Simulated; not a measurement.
# Phonons of CaBPt in the AlB2 type

The plan: relax CaBPt in the AlB2 type, check its phonons, and, if the lattice is stable, compute its Eliashberg function and ρ(T).

Calculated with an electronic-structure code; DFT PBEsol, scalar-relativistic, plane waves, PAW; PAW set soft_1.

The structure was built from a prototype and need not be the compound's stable phase.

### 1. Set-up

The structure is hexagonal, space group P-6m2 (No. 187). Conventional cell: a = 4.161 Å, b = 4.161 Å, c = 4.369 Å, α = 90.00°, β = 90.00°, γ = 120.00°. Nearest to Ca lie 6 B at 3.25 Å and 6 Pt at 3.25 Å. Nearest to B lie 3 Pt at 2.40 Å and 6 Ca at 3.25 Å. Pt has 3 B at 2.40 Å and 6 Ca at 3.25 Å nearest. Farther neighbours are not listed.

### 2. Rough relaxation

The start is far from rest, so a relaxation with loose thresholds does the first part.

Contents of input.yaml:

```yaml
crystal:
  lattice:
    - [4.16065, 0.0, 0.0]
    - [-2.08033, 3.60323, 0.0]
    - [0.0, 0.0, 4.36868]
  atoms:
    - { symbol: Ca, position: [0.0, 0.0, 0.0] }
    - { symbol: B, position: [0.33333333, 0.66666667, 0.5] }
    - { symbol: Pt, position: [0.66666667, 0.33333333, 0.5] }
kpoints:
  mp_grid: { grid: [6, 6, 4] }
hamiltonian:
  xc: pbesol
  pseudopotentials: { kind: paw, paw: { folder: soft_1 }, xc_functional: pbe }
scf:
  occupations: { method: gaussian, width: 0.1 }
output:
  forces: true
  stress: true
  eigenvalues: true
relax:
  adjacent_minimum: "off"
  f_tol: 0.05
  max_steps: 80
  cell: { stress_tol: 0.5 }
```

The run is started by

```sh
> dft run input.yaml --threads 4 --pin off --max-ram 12288MiB --backend cpu --events-out ev --progress --plain --runs-dir out
```

Numbers of over 12 decimals in the logs are rounded to 6 here.

The program printed:

```text
The last accepted step is kept in <dir> (removed where the run ends without a failure and the disk answers)
Engine: dft, aarch64-unknown-linux-gnu
Pseudopotentials: kind: paw
Pseudopotential: Ca, paw, valence charge 10, recommended cutoff 420 eV (normal), soft_1/Ca.paw
Pseudopotential: B, paw, valence charge 3, recommended cutoff 420 eV (normal), soft_1/B.paw
Pseudopotential: Pt, paw, valence charge 18, recommended cutoff 420 eV (normal), soft_1/Pt.paw
Functional definition: PBEsol
  exchange = pbesol_x
  correlation = pbesol_c
Crystal: 3 atoms, lattice volume = 65.494 Å³
Basis set: ecut = 420 eV, 1245 PW (Γ), exchange–correlation on 60×60×60 points (8 copies of the dense FFT grid, shifted against one another)
Bands: 20, of which v1, the nominal top of the filled ones, is band 16 counted from 1 (15 counted from 0)
Symmetry: 12 space group operations
Space group: P-6m2 (ITA 187), of the structure as read, at distance tolerance 4.0e-5 Å
k-points: 21 of 144 (time reversal used)
Non-local potential: Ca, projectors of the file, l = 0: 3, l = 1: 2, l = 2: 2
Non-local potential: B, projectors of the file, l = 0: 2, l = 1: 2, l = 2: 1
Non-local potential: Pt, projectors of the file, l = 0: 3, l = 1: 2, l = 2: 2, l = 3: 1
PAW form: soft (Blöchl's): semilocal exchange-correlation on the pseudo side does not see the compensation charge
PAW frozen core: Ca, regenerated for the run's functional, and the local potential with it (the file was generated under x = pbe(κ = 0.804, μ = 0.219515), c = pbe(β = 0.066725))
PAW frozen core: B, regenerated for the run's functional, and the local potential with it (the file was generated under x = pbe(κ = 0.804, μ = 0.219515), c = pbe(β = 0.066725))
PAW frozen core: Pt, regenerated for the run's functional, and the local potential with it (the file was generated under x = pbe(κ = 0.804, μ = 0.219515), c = pbe(β = 0.066725))
PAW one-centre angular grid: Ca, 110 points (default); XC on 64 Gauss nodes
PAW one-centre angular grid: B, 110 points (default); XC on 64 Gauss nodes
PAW one-centre angular grid: Pt, 590 points (default); XC on 64 Gauss nodes
Initial density: superposition of atomic densities (chi_scale 0.1, normalization cell, long waves kept (reshape's long-wave potential 0.00 eV rms))
Initial wavefunctions: pseudopotential atomic-orbital guess
Functional: x = pbesol(κ = 0.804, μ = 0.123457), c = pbesol(β = 0.046)
SCF iter   1: F=—  HF=-14338.604092 eV  |F-HF|=—  |Δ(HF+E_count)|=         —  Δρ=2.06e-1  dr2=5.67e1  ethr=3.10e-3  ⟨swp⟩=6.1  Hψ=2222  notcnv=0
preconditioner: auto → Kerker (q_TF=auto, 2.409 Å⁻¹)  [metal: Δε(μ)=0.046 eV  Ē_g=3.927 eV  σ=0.100 eV  W_gap=0.25  n_scr=20 (ndim 8)  ℏωp=17.8 eV  f_vac=0.000  D(μ)=4.92/eV (n_scr^D=58)]
SCF iter   2: F=—  HF=-14332.790338 eV  |F-HF|=—  |Δ(HF+E_count)|=    5.81e0  Δρ=6.79e-2  dr2=5.84e0  ethr=3.10e-3  ⟨swp⟩=3.0  Hψ=1059  notcnv=0  defer=2
SCF iter   3: F=—  HF=-14332.042632 eV  |F-HF|=—  |Δ(HF+E_count)|=   7.48e-1  Δρ=1.77e-2  dr2=4.04e-1  ethr=3.10e-3  ⟨swp⟩=2.0  Hψ=799  notcnv=0  defer=6
SCF iter   4: F=—  HF=-14331.977381 eV  |F-HF|=—  |Δ(HF+E_count)|=   6.53e-2  Δρ=5.52e-3  dr2=4.32e-2  ethr=1.30e-3  ⟨swp⟩=2.6  Hψ=576  notcnv=0  defer=6
SCF iter   5: F=—  HF=-14331.965724 eV  |F-HF|=—  |Δ(HF+E_count)|=   1.17e-2  Δρ=1.38e-3  dr2=2.77e-3  ethr=1.39e-4  ⟨swp⟩=2.1  Hψ=621  notcnv=0  defer=6
SCF iter   6: F=—  HF=-14331.965038 eV  |F-HF|=—  |Δ(HF+E_count)|=   6.86e-4  Δρ=3.78e-4  dr2=2.04e-4  ethr=8.92e-6  ⟨swp⟩=2.4  Hψ=590  notcnv=0  defer=6
SCF iter   7: F=—  HF=-14331.965000 eV  |F-HF|=—  |Δ(HF+E_count)|=   3.81e-5  Δρ=8.97e-5  dr2=8.06e-6  ethr=6.57e-7  ⟨swp⟩=2.1  Hψ=622  notcnv=0  defer=6
SCF iter   8: F=—  HF=-14331.964988 eV  |F-HF|=—  |Δ(HF+E_count)|=   1.25e-5  Δρ=1.98e-5  dr2=4.84e-7  ethr=2.60e-8  ⟨swp⟩=2.0  Hψ=633  notcnv=0  defer=6
SCF iter   9: F=-14331.964988 eV  HF=-14331.964988 eV  |F-HF|=1.43e-8  |Δ(HF+E_count)|=   9.37e-9  Δρ=5.24e-6  dr2=3.79e-8  ethr=3.23e-10  ⟨swp⟩=7.4  Hψ=2053  notcnv=0
SCF 1 converged in 9 iterations: F = -14331.964988 eV  dr2 = 3.79e-8
  greatest PAW one-centre occupation: 1.000 electrons in one spin orbital (limit 2), on the Pt atom at site 2 (counted from 0), in its partial waves of l = 0
relax step   1: F+E_penalty+E_count = -14331.96498776 eV  Δ(F+E_penalty+E_count) = +0.000e0 eV  max|allowed force component| = 1.388e-16 eV/Å  Δτ_max = 0.0000 Å  P = -18.261 GPa  Ω = 65.494 Å³  (9 SCF iters, dr2 threshold 1.00e-7 eV, accepted)
Crystal: 3 atoms, lattice volume = 57.837 Å³
Basis set: ecut = 420 eV, 1143 PW (Γ), exchange–correlation on 60×60×60 points (8 copies of the dense FFT grid, shifted against one another)
Initial density: handed on by an earlier stage of this run
Initial wavefunctions: those handed on with the density
iter 1 solved again at ethr=3.09e-3 eV; its pass at ethr=3.10e-3 eV (dr2=9.57e-1 eV) is discarded
SCF iter   1: F=—  HF=-14332.968241 eV  |F-HF|=—  |Δ(HF+E_count)|=         —  Δρ=2.88e-2  dr2=9.60e-1  ethr=3.09e-3  ⟨swp⟩=1.0  Hψ=2526  notcnv=0
preconditioner: auto → Kerker (q_TF=auto, 2.459 Å⁻¹)  [metal: Δε(μ)=0.106 eV  Ē_g=11.425 eV  σ=0.100 eV  W_gap=0.47  n_scr=20 (ndim 8)  ℏωp=22.4 eV  f_vac=0.000  D(μ)=6.13/eV (n_scr^D=82)]
SCF iter   2: F=—  HF=-14332.842792 eV  |F-HF|=—  |Δ(HF+E_count)|=   1.25e-1  Δρ=1.19e-2  dr2=1.72e-1  ethr=3.09e-3  ⟨swp⟩=2.0  Hψ=514  notcnv=0
SCF iter   3: F=—  HF=-14332.812090 eV  |F-HF|=—  |Δ(HF+E_count)|=   3.07e-2  Δρ=2.99e-3  dr2=9.50e-3  ethr=5.54e-4  ⟨swp⟩=1.2  Hψ=593  notcnv=0  defer=6
SCF iter   4: F=—  HF=-14332.809719 eV  |F-HF|=—  |Δ(HF+E_count)|=   2.37e-3  Δρ=6.60e-4  dr2=2.96e-4  ethr=3.06e-5  ⟨swp⟩=2.0  Hψ=564  notcnv=0  defer=6
SCF iter   5: F=—  HF=-14332.809670 eV  |F-HF|=—  |Δ(HF+E_count)|=   4.93e-5  Δρ=1.36e-4  dr2=1.99e-5  ethr=9.56e-7  ⟨swp⟩=2.3  Hψ=576  notcnv=0  defer=6
SCF iter   6: F=—  HF=-14332.809666 eV  |F-HF|=—  |Δ(HF+E_count)|=   3.82e-6  Δρ=3.52e-5  dr2=8.27e-7  ethr=6.42e-8  ⟨swp⟩=2.0  Hψ=625  notcnv=0  defer=6
SCF iter   7: F=-14332.809666 eV  HF=-14332.809666 eV  |F-HF|=5.38e-8  |Δ(HF+E_count)|=   2.33e-8  Δρ=1.02e-5  dr2=1.14e-7  ethr=9.68e-10  ⟨swp⟩=6.6  Hψ=1791  notcnv=0
SCF 2 converged in 7 iterations: F = -14332.809666 eV  dr2 = 1.14e-7
relax step   2: F+E_penalty+E_count = -14332.80966576 eV  Δ(F+E_penalty+E_count) = -8.447e-1 eV  max|allowed force component| = 2.255e-16 eV/Å  Δτ_max = 0.0000 Å  P = -13.201 GPa  Ω = 57.837 Å³  energy of the carried Pulay correction = +1.411e-3 eV  (7 SCF iters, dr2 threshold 3.00e-7 eV, accepted)
Crystal: 3 atoms, lattice volume = 51.512 Å³
Basis set: ecut = 420 eV, 1011 PW (Γ), exchange–correlation on 60×60×60 points (8 copies of the dense FFT grid, shifted against one another)
iter 1 solved again at ethr=2.66e-3 eV; its pass at ethr=3.10e-3 eV (dr2=8.23e-1 eV) is discarded
SCF iter   1: F=—  HF=-14333.417791 eV  |F-HF|=—  |Δ(HF+E_count)|=         —  Δρ=2.90e-2  dr2=8.19e-1  ethr=2.66e-3  ⟨swp⟩=1.0  Hψ=2725  notcnv=0
preconditioner: auto → Kerker (q_TF=auto, 2.507 Å⁻¹)  [metal: Δε(μ)=0.043 eV  Ē_g=11.898 eV  σ=0.100 eV  W_gap=0.24  n_scr=20 (ndim 8)  ℏωp=23.7 eV  f_vac=0.000  D(μ)=4.06/eV (n_scr^D=52)]
SCF iter   2: F=—  HF=-14333.266914 eV  |F-HF|=—  |Δ(HF+E_count)|=   1.51e-1  Δρ=7.93e-3  dr2=2.99e-2  ethr=2.64e-3  ⟨swp⟩=2.0  Hψ=660  notcnv=0
SCF iter   3: F=—  HF=-14333.261506 eV  |F-HF|=—  |Δ(HF+E_count)|=   5.41e-3  Δρ=4.09e-3  dr2=1.07e-2  ethr=9.65e-5  ⟨swp⟩=1.1  Hψ=601  notcnv=0
SCF iter   4: F=—  HF=-14333.258411 eV  |F-HF|=—  |Δ(HF+E_count)|=   3.09e-3  Δρ=7.29e-4  dr2=3.27e-4  ethr=3.46e-5  ⟨swp⟩=2.1  Hψ=592  notcnv=0  defer=3
SCF iter   5: F=—  HF=-14333.258329 eV  |F-HF|=—  |Δ(HF+E_count)|=   8.23e-5  Δρ=2.53e-4  dr2=2.78e-5  ethr=1.06e-6  ⟨swp⟩=2.5  Hψ=645  notcnv=0  defer=3
SCF iter   6: F=—  HF=-14333.258336 eV  |F-HF|=—  |Δ(HF+E_count)|=   7.65e-6  Δρ=5.00e-5  dr2=1.57e-6  ethr=8.95e-8  ⟨swp⟩=3.0  Hψ=753  notcnv=0  defer=3
SCF iter   7: F=-14333.258336 eV  HF=-14333.258336 eV  |F-HF|=1.46e-7  |Δ(HF+E_count)|=   1.82e-9  Δρ=1.83e-5  dr2=2.37e-7  ethr=9.68e-10  ⟨swp⟩=6.3  Hψ=1792  notcnv=0
SCF 3 converged in 7 iterations: F = -14333.258336 eV  dr2 = 2.37e-7
relax step   3: F+E_penalty+E_count = -14333.25833625 eV  Δ(F+E_penalty+E_count) = -4.487e-1 eV  max|allowed force component| = 2.436e-16 eV/Å  Δτ_max = 0.0000 Å  P = -3.528 GPa  Ω = 51.512 Å³  energy of the carried Pulay correction = +2.727e-3 eV  (7 SCF iters, dr2 threshold 3.00e-7 eV, accepted)
[...]
relax step   4: F+E_penalty+E_count = -14333.28609903 eV  Δ(F+E_penalty+E_count) = -2.776e-2 eV  max|allowed force component| = 1.712e-16 eV/Å  Δτ_max = 0.0000 Å  P = +5.267 GPa  Ω = 49.143 Å³  energy of the carried Pulay correction = +3.314e-3 eV  (7 SCF iters, dr2 threshold 3.00e-7 eV, accepted)
[...]
relax step   5: F+E_penalty+E_count = -14333.32418890 eV  Δ(F+E_penalty+E_count) = -3.809e-2 eV  max|allowed force component| = 1.881e-16 eV/Å  Δτ_max = 0.0000 Å  P = +0.005 GPa  Ω = 50.820 Å³  energy of the carried Pulay correction = +2.925e-3 eV  (6 SCF iters, dr2 threshold 3.00e-7 eV, accepted)
Basis set: ecut = 420 eV, 987 PW (Γ), exchange–correlation on 50×50×60 points (8 copies of the dense FFT grid, shifted against one another)
Initial wavefunctions: pseudopotential atomic-orbital guess (no wavefunctions were taken with the density)
iter 1 solved again at ethr=3.81e-6 eV; its pass at ethr=3.10e-3 eV (dr2=1.18e-3 eV) is discarded
SCF iter   1: F=—  HF=-14333.321897 eV  |F-HF|=—  |Δ(HF+E_count)|=         —  Δρ=3.70e-4  dr2=1.05e-5  ethr=3.81e-6  ⟨swp⟩=2.2  Hψ=2837  notcnv=0
eigensolver tolerance schedule: the retry pair's looser diagonalisation over-reported the residual by 111.75 of it (diagonalisation noise at 0.16 of the residual, at the tolerance the schedule requests for it); recorded, not acted on — ethr = c·dr2/N_el stays at c = 1.0e-1
preconditioner: auto → Kerker (q_TF=auto, 2.513 Å⁻¹)  [metal: Δε(μ)=0.008 eV  Ē_g=12.169 eV  σ=0.100 eV  W_gap=0.05  n_scr=20 (ndim 8)  ℏωp=23.9 eV  f_vac=0.000  D(μ)=4.79/eV (n_scr^D=58)]
SCF iter   2: F=—  HF=-14333.321899 eV  |F-HF|=—  |Δ(HF+E_count)|=   1.84e-6  Δρ=1.94e-4  dr2=2.69e-6  ethr=3.38e-8  ⟨swp⟩=2.3  Hψ=663  notcnv=0
SCF iter   3: F=—  HF=-14333.321901 eV  |F-HF|=—  |Δ(HF+E_count)|=   1.83e-6  Δρ=1.88e-5  dr2=1.48e-7  ethr=8.67e-9  ⟨swp⟩=2.0  Hψ=704  notcnv=0
SCF iter   4: F=-14333.321901 eV  HF=-14333.321901 eV  |F-HF|=1.18e-9  |Δ(HF+E_count)|=   1.52e-9  Δρ=3.74e-6  dr2=2.58e-9  ethr=9.68e-12  ⟨swp⟩=3.3  Hψ=1735  notcnv=0
SCF 6 converged in 4 iterations: F = -14333.321901 eV  dr2 = 2.58e-9
relax step   6: F+E_penalty+E_count = -14333.32190108 eV  Δ(F+E_penalty+E_count) = +2.288e-3 eV  max|allowed force component| = 1.542e-16 eV/Å  Δτ_max = 0.0000 Å  P = -0.008 GPa  Ω = 50.820 Å³  stress off target by 2.21e-1 GPa  SCF on the basis re-selected at this cell (its energy is not comparable with the rows above)  (4 SCF iters)
basis re-selected at this cell: Δ(F+E_penalty+E_count) = +2.288e-3 eV, ΔP = -0.013 GPa vs the last step (what re-selecting the basis moved, of the pressure what is left beyond the Pulay correction that the steps carried, after the strain that the cell walked since its last selection, with what the two solves' SCF thresholds leave and, on support functions, any second-order correction that the steps lacked; it is no measure of the basis error at this ecutwfc). The dense FFT grid was sized anew with the basis: this SCF ran on 25×25×30 points, the steps before it on 30×30×30, so part of this shift can come from that change (see relax.cell in the input reference). [rest of the remark cut]
SCF converged after 4 iterations
Free energy (F): -14333.321901 eV
Harris-Foulkes:  -14333.321901 eV  (|F-HF|=1.18e-9)
Internal energy: -14333.297932 eV  (E = F + TS)
E sigma→0 (E₀):  -14333.309917 eV
Entropy (-TS):   -0.023969 eV (-7.990 meV/atom)
Fermi energy:    12.603983 eV
--- Per-component energies (eV) ---
  E_band       = -402.438275
  E_kinetic    = 897.136292
  E_local      = -2955.382303  (includes V_loc(G=0)·N_el)
  E_nonlocal   = 307.063125
  E_hartree    = 1106.699493
  E_xc         = -390.136178
  E_vxc        = -467.346625  (∫ρ·V_xc dr)
  E_paw        = -10265.306547  (= ΣΔE_a)
  E_vpaw       = -397.309250  (= ΣTr[D̂ρ^β])
  E_aug_tail   = 0.001102  (compensation charges beyond the density's cutoff)
  E_ewald      = -3033.793452
  E_core_change = 0.420537  (= ΣΔE_core)
  E_smearing   = -0.023969  (= −TS)
  E_closure    = -0.000000  (closes the sum)
  Σ components = -14333.321901   (vs F -14333.321901, Δ=0.00e0)
--- Forces (eV/Å), atoms counted from 1 ---
  atom   1  Ca    -0.00000000     0.00000000     0.00000000
  atom   2  B     -0.00000000     0.00000000     0.00000000
  atom   3  Pt    -0.00000000     0.00000000     0.00000000
  max |Σ_I F_I| component: 5.46e-16 eV/Å
--- Stress (GPa, compression-positive) ---
       -0.122463      -0.000000       0.000000
       -0.000000      -0.122463      -0.000000
        0.000000      -0.000000       0.221129
  P = ⅓ Tr σ = -0.0079 GPa (-0.079 kbar)
--- Band table (eV; the first three rows and the last of 21) ---
  k-point 0: bands = [... 12 lower, 9.2614, 9.2614, 11.4360, 14.5836, 15.3707, 15.3707, 17.3909, 17.3909]
  k-point 1: bands = [... 12 lower, 9.2101, 9.2101, 10.4198, 15.0709, 15.7106, 15.7106, 17.4794, 17.4794]
  k-point 2: bands = [... 12 lower, 9.1530, 9.1530, 9.4839, 15.3583, 16.5016, 16.5016, 17.0287, 17.0287]
  k-point 20: bands = [... 12 lower, 8.5599, 9.4162, 10.5867, 11.2543, 13.1919, 13.3814, 17.5902, 18.0085]
--- Relaxed structure (5 steps of the walk, 5 accepted, 1 SCFs on fresh bases) ---
  F+E_penalty+E_count = -14333.32190108 eV   max|allowed force component| = 1.542e-16 eV/Å   (the final SCF, on the basis selected at the relaxed cell)
  cell:  # Å, volume = 50.8196 Å³
    - [3.654946, 2.535882237592322e-6, 0]
    - [-1.827475, 3.165275, 7.736031402249164e-18]
    - [0, 9.379436169099397e-18, 4.392775]
  atoms:
    - { symbol: Ca, position: [0, 0, 0] }
    - { symbol: B, position: [0.333333, 0.666667, 0.5] }
    - { symbol: Pt, position: [0.666667, 0.333333, 0.5] }
```

Wall time 4.3 s (4 threads of Arm Neoverse V2, shared host); peak memory 0.37 GiB; 15 s of CPU time.

Step by step:

```tsv
step	energy less that of the first step (eV)	largest force component (eV/Å)	pressure (GPa)	volume (Å³)
1	0.0000	0.0000	-18.26	65.49
2	-0.8447	0.0000	-13.20	57.84
3	-1.2933	0.0000	-3.53	51.51
4	-1.3211	0.0000	5.27	49.14
5	-1.3592	0.0000	0.00	50.82
6*	-1.3569	0.0000	-0.01	50.82
```

Relaxation steps marked * repeat the geometry before them on a plane-wave basis chosen anew for their cell, so energy and pressure can jump there.

Forces are held to the 12 operations that the run works with; a distortion that breaks them can't arise in this run.

```tsv
cell as run	before	after	change
a (Å)	4.161	3.655	-12.2 %
b (Å)	4.161	3.655	-12.2 %
c (Å)	4.369	4.393	+0.6 %
volume (Å³/atom)	21.83	16.94	-22.4 %
```

The relaxed structure:

```xyz
3
Lattice="3.6549 0.0000 0.0000 -1.8275 3.1653 0.0000 0.0000 0.0000 4.3928" Properties=species:S:1:pos:R:3 pbc="T T T"
Ca    0.0000    0.0000    0.0000
B     0.0000    2.1102    2.1964
Pt    1.8275    1.0551    2.1964
```

Numbers from this step:

```yaml
pressure: -0.007932 GPa
volume_per_atom: 16.94 Å³/atom
metallic_on_mesh: yes
gap_on_the_k_mesh: 0 eV
```

The largest force is now zero by symmetry and the largest stress component 0.22 GPa.

### 3. Relaxing cell and atoms

The structure is brought to rest under this functional.

input.yaml, the sections that differ from step 2:

```yaml
crystal:
  lattice:
    - [3.6549460702, 2.5359e-06, 0.0]
    - [-1.8274752312, 3.1652748783, 0.0]
    - [0.0, 0.0, 4.3927748671]
  atoms:
    - { symbol: Ca, position: [0.0, 0.0, 0.0] }
    - { symbol: B, position: [0.3333333333, 0.6666666667, 0.5] }
    - { symbol: Pt, position: [0.6666666667, 0.3333333333, 0.5] }
kpoints:
  mp_grid: { grid: [9, 9, 8] }
relax:
  adjacent_minimum: "off"
  f_tol: 0.005
  max_steps: 80
  cell: { stress_tol: 0.05 }
# hamiltonian, scf, output: as in step 2
```

The program printed:

```text
[the first part of the log is left out]
  E_paw        = -10265.330779  (= ΣΔE_a)
  E_vpaw       = -397.356854  (= ΣTr[D̂ρ^β])
  E_aug_tail   = 0.001110  (compensation charges beyond the density's cutoff)
  E_ewald      = -3030.960572
  E_core_change = 0.420537  (= ΣΔE_core)
  E_smearing   = -0.012167  (= −TS)
  E_closure    = 0.000000  (closes the sum)
  Σ components = -14333.413688   (vs F -14333.413688, Δ=0.00e0)
[...]
--- Stress (GPa, compression-positive) ---
       -0.001990      -0.000000      -0.000000
       -0.000000      -0.001990       0.000000
       -0.000000       0.000000      -0.001595
  P = ⅓ Tr σ = -0.0019 GPa (-0.019 kbar)
--- Band table (eV; the first three rows and the last of 60) ---
[...]
--- Relaxed structure (4 steps of the walk, 4 accepted, 1 SCFs on fresh bases) ---
[...]
cell:  # Å, volume = 50.8709 Å³
    - [3.644228, 2.5284322314275864e-6, 0.0]
    - [-1.822116, 3.155992, 0.0]
    - [0.0, 0.0, 4.423108]
  atoms:
    - { symbol: Ca, position: [0, 0, 0.0] }
    - { symbol: B, position: [0.333333, 0.666667, 0.5] }
    - { symbol: Pt, position: [0.666667, 0.333333, 0.5] }
```

The job ended after 6.7 s (4 threads; peak memory 0.42 GiB; 24 s of CPU time).

Step by step:

```tsv
step	energy less that of the first step (eV)	largest force component (eV/Å)	pressure (GPa)	volume (Å³)
1	0.0000	0.0000	-0.18	50.82
2	-0.0008	0.0000	-0.24	50.94
3	-0.0008	0.0000	0.29	50.75
4	-0.0009	0.0000	0.00	50.87
5	-0.0009	0.0000	0.00	50.87
```

The log counts 1 steps on a newly chosen plane-wave basis, not all of them marked here; energy and pressure can jump at such steps.

```tsv
conventional cell, symmetrised	before	after	change
a (Å)	3.655	3.644	-0.3 %
b (Å)	3.655	3.644	-0.3 %
c (Å)	4.393	4.423	+0.7 %
volume (Å³/atom)	16.94	16.96	+0.1 %
```

Final coordinates:

```
Ca B Pt
1.0
     3.64423    0.00000    0.00000
    -1.82212    3.15599    0.00000
     0.00000    0.00000    4.42311
Ca B Pt
1 1 1
Direct
  0.00000 0.00000 0.00000
  0.33333 0.66667 0.50000
  0.66667 0.33333 0.50000
```

This step gave:

- pressure: -0.001858 GPa
- volume per atom: 16.96 Å³/atom

The largest force is now zero by symmetry and the largest stress component 0.0020 GPa.

### 4. Relaxing tightly for phonons

No force is left; the cell is relaxed once more with another smearing and tight thresholds.

input.yaml, the sections that differ from step 3:

```yaml
crystal:
  lattice:
    - [3.6442275672, 2.5284e-06, 0.0]
    - [-1.8221159733, 3.1559923862, 0.0]
    - [0.0, 0.0, 4.4231078978]
  atoms:
    - { symbol: Ca, position: [0.0, 0.0, 0.0] }
    - { symbol: B, position: [0.3333333333, 0.6666666667, 0.5] }
    - { symbol: Pt, position: [0.6666666667, 0.3333333333, 0.5] }
kpoints:
  mp_grid: { grid: [9, 9, 6] }
scf:
  occupations: { method: methfessel_paxton, width: 0.2 }
relax:
  adjacent_minimum: "off"
  f_tol: 0.001
  max_steps: 60
  cell: { stress_tol: 0.01 }
# hamiltonian, output: as in step 3
```

The program printed:

```text
[the first part of the log is left out]
  E_paw        = -10265.332792  (= ΣΔE_a)
  E_vpaw       = -397.359244  (= ΣTr[D̂ρ^β])
  E_aug_tail   = 0.001111  (compensation charges beyond the density's cutoff)
  E_ewald      = -3030.676656
  E_core_change = 0.420537  (= ΣΔE_core)
  E_smearing   = -0.002066  (= −TS)
  E_closure    = 0.000000  (closes the sum)
  Σ components = -14333.413548   (vs F -14333.413548, Δ=0.00e0)
[...]
--- Stress (GPa, compression-positive) ---
        0.000025       0.000000       0.000000
        0.000000       0.000025       0.000000
        0.000000       0.000000       0.000040
  P = ⅓ Tr σ = 0.0000 GPa (0.000 kbar)
--- Band table (eV; the first three rows and the last of 48) ---
[...]
--- Relaxed structure (4 steps of the walk, 4 accepted, 1 SCFs on fresh bases) ---
[...]
cell:  # Å, volume = 50.8806 Å³
    - [3.643874, 2.5281784088912093e-6, 0.0]
    - [-1.821939, 3.155686, 0.0]
    - [0.0, 0.0, 4.424812]
  atoms:
    - { symbol: Ca, position: [0, 0, 0.0] }
    - { symbol: B, position: [0.333333, 0.666667, 0.5] }
    - { symbol: Pt, position: [0.666667, 0.333333, 0.5] }
```

The job ended after 5.3 s (4 threads; peak memory 0.4 GiB; 19 s of CPU time).

Little changed from the start: no atom moved by 0.005 Å and no cell edge by 0.1 %.

This step gave:

```
pressure : 3.02e-5 GPa
```

The largest force is now zero by symmetry and the largest stress component 4.0e-5 GPa, small enough for phonons.

[end of part 1 of 3]

[Logs are printed without paths, hosts, clocks, repeated set-up lines and the standing remarks that a program may print on its own settings, such as how far it seeks lower states.]

[Hosts, paths, dates, database ids (printed as entryN), source tags and the programs' standing remarks are cut or masked in the printed files.]
